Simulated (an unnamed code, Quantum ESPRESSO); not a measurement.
# Ballistic transmission through interlayers of another metal: 12 planar junctions

What share of the lead's channels passes, and what resistance does the junction add to that of the leads?

How it was computed: Quantum ESPRESSO 7.5 (pw.x, pwcond.x; lead and junction from one periodic cell, ewind 4 Ry, epsproj 1e-5, nz1 7), geometries as built, no spin polarisation. T and the channel count N are per spin and averaged over the mesh across the current. The added resistance times area is (A/G₀)(1/T − 1/N), with G₀ = 77.48 µS.

The runs side by side:

| junction | level | points across | A (Å²) | N | T | T/N | added A·R (fΩ m²) |
| --- | --- | --- | --- | --- | --- | --- | --- |
| 2 layers of Mo in Pb(111), on the host's sites | PBE, GBRV ultrasoft | 19 | 10.96 | 1.34 | 0.694 | 0.518 | 0.981 |
| 1 layer of W in Li(110), on the host's sites | PBE, JTH PAW | 43 | 8.37 | 0.90 | 0.462 | 0.516 | 1.13 |
| 4 layers of Na in Ca(100), on the host's sites | PBE, GBRV ultrasoft | 21 | 15.24 | 1.10 | 0.557 | 0.506 | 1.74 |
| 4 layers of V in Al(111), on the host's sites | PBE, GBRV ultrasoft | 19 | 7.07 | 1.26 | 0.579 | 0.461 | 0.848 |
| 3 layers of V in Li(110), on the host's sites | PBE, GBRV ultrasoft | 31 | 8.37 | 0.87 | 0.37 | 0.425 | 1.68 |
| 4 layers of Pd in Mo(110), on the host's sites | PBEsol, GBRV ultrasoft | 21 | 7.06 | 0.97 | 0.395 | 0.408 | 1.36 |
| 3 layers of Mo in Rh(100), on the host's sites | PBE, GBRV ultrasoft | 21 | 7.33 | 2.04 | 0.786 | 0.385 | 0.741 |
| 1 layer of Nb in Pb(100), on the host's sites | PBE, GBRV ultrasoft | 15 | 12.65 | 1.55 | 0.55 | 0.356 | 1.91 |
| 4 layers of Au in Rh(100), on the host's sites | PBE, JTH PAW | 15 | 7.33 | 2.31 | 0.633 | 0.274 | 1.09 |
| 1 layer of Nb in Na(110), on the host's sites | LDA, GBRV ultrasoft | 43 | 12.47 | 0.90 | 0.216 | 0.241 | 5.66 |
| 2 layers of Li in Mo(110), on the host's sites | PBEsol, GBRV ultrasoft | 21 | 7.06 | 0.97 | 0.229 | 0.236 | 3.05 |
| 3 layers of Pd in Al(100), on the host's sites | PBEsol, GBRV ultrasoft | 21 | 8.16 | 1.61 | 0.323 | 0.201 | 2.6 |

**Reading.** The share T/N runs from 0.518 (2 layers of Mo in Pb(111), on the host's sites) down to 0.201 (3 layers of Pd in Al(100), on the host's sites), and the added resistance from 0.741 to 5.66 fΩ m². 0 of the junctions pass over 90 %, 0 under 1 %. By hand, for 3 layers of Mo in Rh(100), on the host's sites: 7.33e−20 m² / 7.748e−5 S × (1/0.786 − 1/2.04) = 0.74 fΩ m².

**Limits.** Leads are short and interfaces unrelaxed. Meshes differ between rows; where one lead shows unlike N, that spread is the sampling error, and ranks within it mean little. Taking off 1/N removes the leads' own (Sharvin) resistance. Runs whose channels or T a second code (unnamed code) didn't bear out were left out. Rows were grouped by T/N.

Wall times in the study that this comes from, which may hold more runs than are used here, on shared hosts:

| program | run | level | formula | atoms | k-mesh | cutoff | hardware | runs | wall time |
| --- | --- | --- | --- | --- | --- | --- | --- | --- | --- |
| unnamed code | SCF and transmission | PBE | various | 14 to 24 | 6×6×1 to 10×10×1 | 420 eV | 4 threads of Arm Neoverse V2 | 5 | 19 to 61 s each |
| unnamed code | SCF and transmission | PBE | Li13W | 14 | 8×10×1 | 420 eV | 2 threads of Arm Neoverse V2 | 1 | 44 s |
| unnamed code | SCF and transmission | PBE | Li13V3 | 16 | 8×10×1 | 420 eV | 2 threads of Arm Neoverse N1 | 1 | 99 s |
| unnamed code | SCF and transmission | PBEsol | Mo4Pd | 20 | 9×11×1 | 420 eV | 4 threads of Arm Neoverse V1 | 1 | 72 s |
| unnamed code | SCF and transmission | PBE | Mo3Rh17 | 20 | 9×9×1 | 420 eV | 4 threads of Intel Xeon at 2.70GHz | 1 | 30 s |
| unnamed code | SCF and transmission | LDA | Na13Nb | 14 | 7×8×1 | 420 eV | 4 threads of Arm Neoverse V2 | 1 | 65 s |
| unnamed code | SCF and transmission | PBEsol | LiMo8 | 18 | 9×11×1 | 420 eV | 4 threads of Arm Neoverse V2 | 1 | 50 s |
| unnamed code | SCF and transmission | PBEsol | Al13Pd3 | 16 | 8×8×1 | 420 eV | 2 threads of Arm Neoverse N1 | 1 | 56 s |

Each time is that of one step. Some steps read the files of earlier runs, which need not all be listed here.
